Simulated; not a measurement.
# From contact to tunnelling in a linear P chain, part 3 of 3

Aim: how does the conductance of a linear P chain fall as one bond is opened?

DFT RPBE, plane waves, PAW; relaxation of a chain's period (the session's first sound run).

So far, transmission at the energy nearest the Fermi level, one spin: step 4 (transmission between the leads, stretch of the bond -0.2 Å) 2.89; step 9 (stretch of the bond 1.8 Å) 0.121; step 11 (stretch of the bond 2.5 Å) 0.0208; step 12 (stretch of the bond 3.3 Å) 0.00301; step 13 (stretch of the bond 4.2 Å) 3.3e-4.

## Step 16: A varied input

This step: DFT RPBE, plane waves, PAW; transmission of a junction in a chain; changed: output.transmission.temperature = 200.0, output.transmission.e_range = [-0.5, 0.5], output.transmission.de = 0.035.

The atoms of the transmission run (1.2 Å) are kept and the input is varied, to see whether the result depends on it.

The input, input.yaml:

```yaml
crystal:
  lattice:
    - [7.5, 0.0, 0.0]
    - [0.0, 7.5, 0.0]
    - [0.0, 0.0, 32.8224904968]
  atoms:
    - { symbol: P, position: [0.5, 0.5, 0.0] }
    - { symbol: P, position: [0.5, 0.5, 0.064229314] }
    - { symbol: P, position: [0.5, 0.5, 0.128458627] }
    - { symbol: P, position: [0.5, 0.5, 0.192687941] }
    - { symbol: P, position: [0.5, 0.5, 0.256917254] }
    - { symbol: P, position: [0.5, 0.5, 0.321146568] }
    - { symbol: P, position: [0.5, 0.5, 0.385375881] }
    - { symbol: P, position: [0.5, 0.5, 0.486165492] }
    - { symbol: P, position: [0.5, 0.5, 0.550394805] }
    - { symbol: P, position: [0.5, 0.5, 0.614624119] }
    - { symbol: P, position: [0.5, 0.5, 0.678853432] }
    - { symbol: P, position: [0.5, 0.5, 0.743082746] }
    - { symbol: P, position: [0.5, 0.5, 0.807312059] }
    - { symbol: P, position: [0.5, 0.5, 0.871541373] }
    - { symbol: P, position: [0.5, 0.5, 0.935770686] }
kpoints:
  mp_grid: { grid: [1, 1, 4] }
scf:
  occupations: { method: fermi_dirac, width: 0.05 }
hamiltonian:
  xc: rpbe
output:
  transmission:
    e_range: [-0.5, 0.5]
    de: 0.035
    kmesh: [1, 1]
    reduced_basis: true
    leads: [[14, 0]]
    temperature: 200.0
  dos: { projected: true, e_range: [-4, 3] }
  write_potential: true
  write_density: true
  volumetric_format: npy
```

On the command line:

```console
dft run input.yaml --threads 4 --pin off --max-ram 8192MiB --backend cpu --events-out ev --progress --plain --runs-dir out
```

Elapsed: 15 s, on 4 threads of Intel Xeon Platinum 8488C (Sapphire Rapids), shared host; peak memory 2.3 GiB; 53 s of CPU time.

Numbers from this step:

```yaml
energy_at_zero_smearing: -11368.0503 eV
transmission_at_the_energy_nearest_the_fermi_level_one_spin: 0.5486
step_of_the_lead_s_hamiltonian: 52.3 meV
```

Transmission, one spin against energy, zero at the Fermi level:

energy (eV), transmission, one spin and a bar from the least value:
```
   -0.500      0.388 
   -0.465      0.396 #
   -0.395      0.415 ####
   -0.360      0.426 ######
   -0.325      0.437 #######
   -0.255      0.461 ###########
   -0.220      0.474 #############
   -0.185      0.487 ###############
   -0.115      0.513 ###################
   -0.080      0.525 #####################
   -0.045      0.537 #######################
   -0.010      0.549 ########################
    0.025      0.559 ##########################
    0.060      0.567 ###########################
    0.095      0.574 ############################
    0.165      0.584 ##############################
    0.200      0.586 ##############################
    0.235      0.586 ##############################
    0.305      0.583 #############################
    0.340      0.579 #############################
    0.375      0.575 ############################
    0.445      0.564 ###########################
    0.480      0.559 ##########################
```

It took 15 s against 21 s for the run it varies; the program gives no conductance for this window, step and temperature, so that result is lost.

The transmission at the energy nearest the Fermi level, one spin, channels at the energy nearest the Fermi level, one spin and step of the lead's Hamiltonian stay within 0.2 % plus 0.001 of the run it varies.

## Step 17: A varied input

This step: DFT RPBE, plane waves, PAW; transmission of a junction in a chain; changed: scf.occupations = {"method": "fermi_dirac", "width": 1.0}, scf.max_iter = 60.

The input of the transmission run (1.2 Å) is made doubtful on purpose.

input.yaml, as its differences from that of step 16:

```diff
@@ -24,3 +24,4 @@
 scf:
-  occupations: { method: fermi_dirac, width: 0.05 }
+  occupations: { method: fermi_dirac, width: 1.0 }
+  max_iter: 60
 hamiltonian:
@@ -29,3 +30,3 @@
   transmission:
-    e_range: [-0.5, 0.5]
+    e_range: [-2, 2]
     de: 0.035
@@ -34,3 +35,2 @@
     leads: [[14, 0]]
-    temperature: 200.0
   dos: { projected: true, e_range: [-4, 3] }
```

Wall time 34 s (4 threads); peak memory 3.9 GiB; 2.1 min of CPU time.

Residual by cycle:

cycle, log10 residual and a bar from the least value:
```
        1        0.7 ##############################
        2       -1.2 #######################
        3       -1.5 ######################
        4       -2.9 ################
        5       -4.2 ############
        6       -5.5 #######
        7       -6.4 ###
        8       -7.3
```

The run finished. A setting was moved off its sound value on purpose, so it serves as a test and not as the result.

The fault put into the input: a smearing of electronvolts (scf.occupations = {"method": "fermi_dirac", "width": 1.0}).

## Step 18: Summary of results

| Property | Result |
| --- | --- |
| conductance, bond stretched by -0.2 Å | 2.89 G₀ |
| conductance, bond stretched by 0.3 Å | 2.71 G₀ |
| conductance, bond stretched by 0.7 Å | 1.63 G₀ |
| conductance, bond stretched by 1.2 Å | 0.551 G₀ |
| conductance, bond stretched by 1.8 Å | 0.121 G₀ |
| conductance, bond stretched by 2.5 Å | 0.0208 G₀ |
| conductance, bond stretched by 3.3 Å | 0.00302 G₀ |
| conductance, bond stretched by 4.2 Å | 3.3e-4 G₀ |
| mean slope of −ln G over the 4 widest gaps | 2.45 per Å, one decade in 0.94 Å |

In words: The conductance falls from 2.89 G₀ to 3.3e-4 G₀ as the bond goes from -0.2 to 4.2 Å of stretch. If the last points tunnel through a flat barrier, the slope of 2.45 per Å, fitted over the 4 widest gaps, answers to an apparent barrier of 5.7 eV; this is no work function, since the chain's confinement and orbital character enter. The other bonds were kept at the relaxed length, so the jump to contact of a real chain is absent. Transport is coherent and elastic here: the atoms are frozen, so scattering by vibrations plays no part. In 8 runs the program finds the step of the lead's Hamiltonian too large, so longer leads may change the transmission. One term of the program's error estimate for a conductance, of a junction or of the perfect wire, reaches 15 % in this session. A cell with an odd number of electrons ran without spin; a level of the scatterer near the Fermi level could split if spin were allowed. The lead's cell of one atom keeps the chain straight and evenly spaced; a zigzag or dimerised form may lie lower.

[Logs are printed without paths, hosts, clocks, repeated set-up lines and the standing remarks that a program may print on its own settings, such as how far it seeks lower states.]

[Hosts, paths, dates, database ids (printed as entryN), source tags and the programs' standing remarks are cut or masked in the printed files.]
